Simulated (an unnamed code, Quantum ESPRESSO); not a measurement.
# Nb(110), 4 layers, one monolayer of N on longbridge sites against a metal electrode, part 3 of 6

How does the Fermi level of Nb(110), 4 layers, one monolayer of N on longbridge sites move as charge is added against a counter-electrode?

Quantum ESPRESSO 7.5; plane-wave DFT, PBE, GBRV ultrasoft pseudopotentials; geometry by the unnamed code with PAW datasets.

So far. Step 3 (Ground state: charge -0.0231 e): Gauss's law asks for a slope of 180.95 q/A = -0.543 eV/Å in the gap; the run gives -0.543. Step 4 (SCF with pw.x: charge -0.0116 e): The electrode's potential over the Fermi level goes from 3.769 to 4.991 eV, the far face's from 4.642 to 4.642 eV.

## Step 5: Ground state

File q2.in:

```
&control
  prefix = 'q2'
  outdir = './out'
  pseudo_dir = './pseudo'
  calculation = 'scf'
  tprnfor = .true.
/
&system
  ibrav = 0
  nat = 5
  ntyp = 2
  ecutwfc = 40
  ecutrho = 200
  occupations = 'smearing'
  smearing = 'mv'
  degauss = 0.02
  assume_isolated = 'esm'
  esm_bc = 'bc3'
  tot_charge = 0.0
/
&electrons
  conv_thr = 1e-08
  mixing_beta = 0.4
  electron_maxstep = 120
  mixing_mode = 'local-TF'
  startingpot = 'file'
/
ATOMIC_SPECIES
  Nb  92.9064  nb_pbe_v1.uspp.F.UPF
  N   14.0070  n_pbe_v1.2.uspp.F.UPF
CELL_PARAMETERS angstrom
  2.33345237790000 -1.65000000000000 0.00000000000000
  2.33345237790000 1.65000000000000 0.00000000000000
  0.00000000000000 0.00000000000000 25.00035713370000
ATOMIC_POSITIONS crystal
  Nb  0.000000000000 0.000000000000 -0.036299549371
  Nb  0.500000000000 0.500000000000 0.057037212429
  Nb  0.000000000000 0.000000000000 0.149662488472
  Nb  0.500000000000 0.500000000000 0.250285912068
  N   0.000000000000 0.000000000000 0.289359934315
K_POINTS automatic
  10 10 1 0 0 0
```

The run is started by

```console
$ cp -r out/q1.save out/q2.save
$ OMP_NUM_THREADS=1 mpirun -n 2 pw.x -nk 2 -in q2.in > q2.out
```

The log of the run:

```text
[banner, memory and clock lines left out]
Program PWSCF v.7.5 starts
[...]
Message from routine setup:
[...]
number of electrons       =        57.00
     number of Kohn-Sham states=           35
     kinetic-energy cutoff     =      40.0000  Ry
     charge density cutoff     =     200.0000  Ry
[...]
number of k points=    31  Marzari-Vanderbilt smearing, width (Ry)=  0.0200
[...]
Dense  grid:    61977 G-vectors     FFT dimensions: (  25,  25, 216)
[...]
The initial density is read from file :
[...]
negative rho (up, down):  3.855E-03 0.000E+00
     Starting wfcs are   56 randomized atomic wfcs
[...]
negative rho (up, down):  3.883E-03 0.000E+00
[...]
estimated scf accuracy    <       1.48762171 Ry
[...]
negative rho (up, down):  3.930E-03 0.000E+00
[...]
estimated scf accuracy    <       0.17383315 Ry
[...]
negative rho (up, down):  3.655E-03 0.000E+00
[...]
estimated scf accuracy    <       0.00895545 Ry
[...]
negative rho (up, down):  3.537E-03 0.000E+00
[...]
estimated scf accuracy    <       0.00437104 Ry
[...]
negative rho (up, down):  3.353E-03 0.000E+00
[...]
estimated scf accuracy    <       0.00758747 Ry
[...]
negative rho (up, down):  2.902E-03 0.000E+00
[...]
estimated scf accuracy    <       0.00245721 Ry
[...]
negative rho (up, down):  2.785E-03 0.000E+00
[...]
estimated scf accuracy    <       0.00149694 Ry
[...]
negative rho (up, down):  2.561E-03 0.000E+00
[...]
estimated scf accuracy    <       0.00367997 Ry
[...]
negative rho (up, down):  2.532E-03 0.000E+00
[...]
estimated scf accuracy    <       0.00288394 Ry
[...]
negative rho (up, down):  2.725E-03 0.000E+00
[...]
estimated scf accuracy    <       0.00006666 Ry
[...]
negative rho (up, down):  2.708E-03 0.000E+00
[...]
estimated scf accuracy    <       0.00019184 Ry
[...]
negative rho (up, down):  3.032E-03 0.000E+00
[...]
estimated scf accuracy    <       0.00013597 Ry
[...]
negative rho (up, down):  3.218E-03 0.000E+00
[...]
estimated scf accuracy    <       0.00038573 Ry
[...]
negative rho (up, down):  3.306E-03 0.000E+00
[...]
estimated scf accuracy    <       0.00029726 Ry
[...]
negative rho (up, down):  3.397E-03 0.000E+00
[...]
estimated scf accuracy    <       0.00008097 Ry
[...]
negative rho (up, down):  3.398E-03 0.000E+00
[...]
estimated scf accuracy    <       0.00009359 Ry
[...]
negative rho (up, down):  3.376E-03 0.000E+00
[...]
estimated scf accuracy    <       0.00005734 Ry
[...]
negative rho (up, down):  3.417E-03 0.000E+00
[...]
estimated scf accuracy    <       0.00005201 Ry
[...]
negative rho (up, down):  3.524E-03 0.000E+00
[...]
estimated scf accuracy    <       0.00006924 Ry
[...]
negative rho (up, down):  3.568E-03 0.000E+00
[...]
estimated scf accuracy    <       0.00005186 Ry
[...]
negative rho (up, down):  3.707E-03 0.000E+00
[...]
estimated scf accuracy    <       0.00001711 Ry
[...]
negative rho (up, down):  3.776E-03 0.000E+00
[...]
estimated scf accuracy    <       0.00000370 Ry
[...]
negative rho (up, down):  3.785E-03 0.000E+00
[...]
estimated scf accuracy    <       0.00000146 Ry
[...]
negative rho (up, down):  3.795E-03 0.000E+00
[...]
estimated scf accuracy    <       0.00000029 Ry
[...]
negative rho (up, down):  3.843E-03 0.000E+00
[...]
estimated scf accuracy    <       0.00000143 Ry
[...]
negative rho (up, down):  3.857E-03 0.000E+00
[...]
estimated scf accuracy    <       0.00000050 Ry
[...]
negative rho (up, down):  3.877E-03 0.000E+00
[...]
estimated scf accuracy    <       0.00000018 Ry
[...]
negative rho (up, down):  3.891E-03 0.000E+00
[...]
estimated scf accuracy    <       0.00000008 Ry
[...]
negative rho (up, down):  3.891E-03 0.000E+00
[...]
estimated scf accuracy    <       0.00000001 Ry
[...]
negative rho (up, down):  3.891E-03 0.000E+00
[...]
estimated scf accuracy    <       0.00000001 Ry
[...]
negative rho (up, down):  3.885E-03 0.000E+00
[...]
the Fermi energy is    -6.2297 ev
!    total energy              =    -491.80221562 Ry
     estimated scf accuracy    <          9.4E-09 Ry
     smearing contrib. (-TS)   =       0.00057651 Ry
     internal energy E=F+TS    =    -491.80279213 Ry
[...]
one-electron contribution =  -43831.24859266 Ry
     hartree contribution      =   21897.28480346 Ry
     xc contribution           =     -78.97603581 Ry
     ewald contribution        =   21521.13703288 Ry
     convergence has been achieved in  31 iterations
     negative rho (up, down):  3.885E-03 0.000E+00
[...]
Total force =     0.013550     Total SCF correction =     0.000524
[...]
```

Numbers from this step:

```
Fermi energy                                                   : -6.230 eV
vacuum line at the lower end of the cell, over the Fermi level : 4.637 eV
slope of the potential above                                   : 3.42e-5 eV/Å
vacuum line at the upper end of the cell, over the Fermi level : 6.230 eV
```

The run needed 31 iterations to bring the estimated error under 1e-08 Ry.

The electrode's potential over the Fermi level goes from 4.991 to 6.230 eV, the far face's from 4.642 to 4.637 eV.

## Step 6: Self-consistent run: charge 0.0116 e

q3.in is the input of step 5 with these lines changed:

```diff
@@ -1,3 +1,3 @@
 &control
-  prefix = 'q2'
+  prefix = 'q3'
   outdir = './out'
@@ -18,3 +18,3 @@
   esm_bc = 'bc3'
-  tot_charge = 0.0
+  tot_charge = 0.0116
 /
```

The run is started by

```console
$ cp -r out/q2.save out/q3.save
$ OMP_NUM_THREADS=1 mpirun -n 2 pw.x -nk 2 -in q3.in > q3.out
```

The log of the run:

```text
[banner, memory and clock lines left out]
Program PWSCF v.7.5 starts
[...]
Message from routine setup:
[...]
number of electrons       =        56.99
     number of Kohn-Sham states=           34
     kinetic-energy cutoff     =      40.0000  Ry
     charge density cutoff     =     200.0000  Ry
[...]
number of k points=    31  Marzari-Vanderbilt smearing, width (Ry)=  0.0200
[...]
Dense  grid:    61977 G-vectors     FFT dimensions: (  25,  25, 216)
[...]
The initial density is read from file :
[...]
negative rho (up, down):  3.885E-03 0.000E+00
     Starting wfcs are   56 randomized atomic wfcs
[...]
negative rho (up, down):  3.909E-03 0.000E+00
[...]
estimated scf accuracy    <       1.51079664 Ry
[...]
negative rho (up, down):  3.966E-03 0.000E+00
[...]
estimated scf accuracy    <       0.18716428 Ry
[...]
negative rho (up, down):  3.660E-03 0.000E+00
[...]
estimated scf accuracy    <       0.01035890 Ry
[...]
negative rho (up, down):  3.621E-03 0.000E+00
[...]
estimated scf accuracy    <       0.01160493 Ry
[...]
negative rho (up, down):  3.232E-03 0.000E+00
[...]
estimated scf accuracy    <       0.00449264 Ry
[...]
negative rho (up, down):  2.922E-03 0.000E+00
[...]
estimated scf accuracy    <       0.00138922 Ry
[...]
negative rho (up, down):  2.772E-03 0.000E+00
[...]
estimated scf accuracy    <       0.00389750 Ry
[...]
negative rho (up, down):  2.579E-03 0.000E+00
[...]
estimated scf accuracy    <       0.00117966 Ry
[...]
negative rho (up, down):  2.580E-03 0.000E+00
[...]
estimated scf accuracy    <       0.00007214 Ry
[...]
negative rho (up, down):  2.598E-03 0.000E+00
[...]
estimated scf accuracy    <       0.00015221 Ry
[...]
negative rho (up, down):  2.812E-03 0.000E+00
[...]
estimated scf accuracy    <       0.00011895 Ry
[...]
negative rho (up, down):  2.788E-03 0.000E+00
[...]
estimated scf accuracy    <       0.00021853 Ry
[...]
negative rho (up, down):  2.914E-03 0.000E+00
[...]
estimated scf accuracy    <       0.00015471 Ry
[...]
negative rho (up, down):  3.138E-03 0.000E+00
[...]
estimated scf accuracy    <       0.00012965 Ry
[...]
negative rho (up, down):  3.288E-03 0.000E+00
[...]
estimated scf accuracy    <       0.00034138 Ry
[...]
negative rho (up, down):  3.408E-03 0.000E+00
[...]
estimated scf accuracy    <       0.00019392 Ry
[...]
negative rho (up, down):  3.516E-03 0.000E+00
[...]
estimated scf accuracy    <       0.00005006 Ry
[...]
negative rho (up, down):  3.712E-03 0.000E+00
[...]
estimated scf accuracy    <       0.00000393 Ry
[...]
negative rho (up, down):  3.665E-03 0.000E+00
[...]
estimated scf accuracy    <       0.00001952 Ry
[...]
negative rho (up, down):  3.624E-03 0.000E+00
[...]
estimated scf accuracy    <       0.00001225 Ry
[...]
negative rho (up, down):  3.694E-03 0.000E+00
[...]
estimated scf accuracy    <       0.00000256 Ry
[...]
negative rho (up, down):  3.706E-03 0.000E+00
[...]
estimated scf accuracy    <       0.00001208 Ry
[...]
negative rho (up, down):  3.807E-03 0.000E+00
[...]
estimated scf accuracy    <       0.00001412 Ry
[...]
negative rho (up, down):  3.868E-03 0.000E+00
[...]
estimated scf accuracy    <       0.00000123 Ry
[...]
negative rho (up, down):  3.917E-03 0.000E+00
[...]
estimated scf accuracy    <       0.00000155 Ry
[...]
negative rho (up, down):  3.924E-03 0.000E+00
[...]
estimated scf accuracy    <       0.00000016 Ry
[...]
negative rho (up, down):  3.914E-03 0.000E+00
[...]
estimated scf accuracy    <       0.00000002 Ry
[...]
negative rho (up, down):  3.913E-03 0.000E+00
[...]
estimated scf accuracy    <       0.00000003 Ry
[...]
negative rho (up, down):  3.912E-03 0.000E+00
[...]
the Fermi energy is    -7.4738 ev
!    total energy              =    -491.79637011 Ry
     estimated scf accuracy    <          8.2E-09 Ry
     smearing contrib. (-TS)   =       0.00054755 Ry
     internal energy E=F+TS    =    -491.79691766 Ry
[...]
one-electron contribution =  -43826.07118763 Ry
     hartree contribution      =   21892.10521117 Ry
     xc contribution           =     -78.96797408 Ry
     ewald contribution        =   21521.13703288 Ry
     convergence has been achieved in  29 iterations
     negative rho (up, down):  3.912E-03 0.000E+00
[...]
Total force =     0.014296     Total SCF correction =     0.000580
[...]
```

Numbers from this step:

- Fermi energy: -7.474 eV
- vacuum line at the lower end of the cell, over the Fermi level: 4.643 eV
- slope of the potential above: 0.2727 eV/Å
- vacuum line at the upper end of the cell, over the Fermi level: 7.474 eV

The electrode's potential over the Fermi level goes from 6.230 to 7.474 eV, the far face's from 4.637 to 4.643 eV.

## Step 7: SCF with pw.x: charge 0.0231 e

q4.in is the input of step 6 with these lines changed:

```diff
@@ -1,3 +1,3 @@
 &control
-  prefix = 'q3'
+  prefix = 'q4'
   outdir = './out'
@@ -18,3 +18,3 @@
   esm_bc = 'bc3'
-  tot_charge = 0.0116
+  tot_charge = 0.0231
 /
```

The run is started by

```console
$ cp -r out/q3.save out/q4.save
$ OMP_NUM_THREADS=1 mpirun -n 2 pw.x -nk 2 -in q4.in > q4.out
```

The log of the run:

```text
[banner, memory and clock lines left out]
Program PWSCF v.7.5 starts
[...]
Message from routine setup:
[...]
number of electrons       =        56.98
     number of Kohn-Sham states=           34
     kinetic-energy cutoff     =      40.0000  Ry
     charge density cutoff     =     200.0000  Ry
[...]
number of k points=    31  Marzari-Vanderbilt smearing, width (Ry)=  0.0200
[...]
Dense  grid:    61977 G-vectors     FFT dimensions: (  25,  25, 216)
[...]
The initial density is read from file :
[...]
negative rho (up, down):  3.911E-03 0.000E+00
     Starting wfcs are   56 randomized atomic wfcs
[...]
negative rho (up, down):  3.917E-03 0.000E+00
[...]
estimated scf accuracy    <       1.48476433 Ry
[...]
negative rho (up, down):  3.966E-03 0.000E+00
[...]
estimated scf accuracy    <       0.18115432 Ry
[...]
negative rho (up, down):  3.659E-03 0.000E+00
[...]
estimated scf accuracy    <       0.00991238 Ry
[...]
negative rho (up, down):  3.626E-03 0.000E+00
[...]
estimated scf accuracy    <       0.01111591 Ry
[...]
negative rho (up, down):  3.245E-03 0.000E+00
[...]
estimated scf accuracy    <       0.00421676 Ry
[...]
negative rho (up, down):  2.955E-03 0.000E+00
[...]
estimated scf accuracy    <       0.00124394 Ry
[...]
negative rho (up, down):  2.823E-03 0.000E+00
[...]
estimated scf accuracy    <       0.00384230 Ry
[...]
negative rho (up, down):  2.632E-03 0.000E+00
[...]
estimated scf accuracy    <       0.00129408 Ry
[...]
negative rho (up, down):  2.634E-03 0.000E+00
[...]
estimated scf accuracy    <       0.00005818 Ry
[...]
negative rho (up, down):  2.661E-03 0.000E+00
[...]
estimated scf accuracy    <       0.00012597 Ry
[...]
negative rho (up, down):  2.871E-03 0.000E+00
[...]
estimated scf accuracy    <       0.00009123 Ry
[...]
negative rho (up, down):  2.855E-03 0.000E+00
[...]
estimated scf accuracy    <       0.00022311 Ry
[...]
negative rho (up, down):  3.022E-03 0.000E+00
[...]
estimated scf accuracy    <       0.00015529 Ry
[...]
negative rho (up, down):  3.223E-03 0.000E+00
[...]
estimated scf accuracy    <       0.00010826 Ry
[...]
negative rho (up, down):  3.293E-03 0.000E+00
[...]
estimated scf accuracy    <       0.00037890 Ry
[...]
negative rho (up, down):  3.344E-03 0.000E+00
[...]
estimated scf accuracy    <       0.00020711 Ry
[...]
negative rho (up, down):  3.692E-03 0.000E+00
[...]
estimated scf accuracy    <       0.00008008 Ry
[...]
negative rho (up, down):  3.740E-03 0.000E+00
[...]
estimated scf accuracy    <       0.00000475 Ry
[...]
negative rho (up, down):  3.755E-03 0.000E+00
[...]
estimated scf accuracy    <       0.00000342 Ry
[...]
negative rho (up, down):  3.893E-03 0.000E+00
[...]
estimated scf accuracy    <       0.00000741 Ry
[...]
negative rho (up, down):  3.901E-03 0.000E+00
[...]
estimated scf accuracy    <       0.00001267 Ry
[...]
negative rho (up, down):  3.911E-03 0.000E+00
[...]
estimated scf accuracy    <       0.00000814 Ry
[...]
negative rho (up, down):  3.913E-03 0.000E+00
[...]
estimated scf accuracy    <       0.00000705 Ry
[...]
negative rho (up, down):  3.940E-03 0.000E+00
[...]
estimated scf accuracy    <       0.00000071 Ry
[...]
negative rho (up, down):  3.936E-03 0.000E+00
[...]
estimated scf accuracy    <       0.00000353 Ry
[...]
negative rho (up, down):  3.930E-03 0.000E+00
[...]
estimated scf accuracy    <       0.00000069 Ry
[...]
negative rho (up, down):  3.931E-03 0.000E+00
[...]
estimated scf accuracy    <       0.00000012 Ry
[...]
negative rho (up, down):  3.936E-03 0.000E+00
[...]
estimated scf accuracy    <       0.00000043 Ry
[...]
negative rho (up, down):  3.934E-03 0.000E+00
[...]
estimated scf accuracy    <       0.00000012 Ry
[...]
negative rho (up, down):  3.935E-03 0.000E+00
[...]
estimated scf accuracy    <       0.00000002 Ry
[...]
negative rho (up, down):  3.934E-03 0.000E+00
[...]
estimated scf accuracy    <       0.00000002 Ry
[...]
negative rho (up, down):  3.936E-03 0.000E+00
[...]
the Fermi energy is    -8.7096 ev
!    total energy              =    -491.78952910 Ry
     estimated scf accuracy    <          2.9E-09 Ry
     smearing contrib. (-TS)   =       0.00052159 Ry
     internal energy E=F+TS    =    -491.79005069 Ry
[...]
one-electron contribution =  -43820.89505470 Ry
     hartree contribution      =   21886.92778421 Ry
     xc contribution           =     -78.95981308 Ry
     ewald contribution        =   21521.13703288 Ry
     convergence has been achieved in  32 iterations
     negative rho (up, down):  3.936E-03 0.000E+00
[...]
Total force =     0.015550     Total SCF correction =     0.000114
[...]
```

Numbers from this step:

```
Fermi energy                                                   : -8.710 eV
vacuum line at the lower end of the cell, over the Fermi level : 4.639 eV
slope of the potential above                                   : 0.5430 eV/Å
vacuum line at the upper end of the cell, over the Fermi level : 8.710 eV
```

The electrode's potential over the Fermi level goes from 7.474 to 8.710 eV, the far face's from 4.643 to 4.639 eV.

[end of part 3 of 6]

[Logs are printed without paths, hosts, clocks, repeated set-up lines and the standing remarks that a program may print on its own settings, such as how far it seeks lower states.]

[Hosts, paths, dates, database ids (printed as entryN), source tags and the programs' standing remarks are cut or masked in the printed files.]

[Maps of the electrostatic potential energy from the unnamed code leave out the sawtooth potential of an applied field or a dipole correction, so their vacuum need not be flat; planar profiles and work functions include it.]
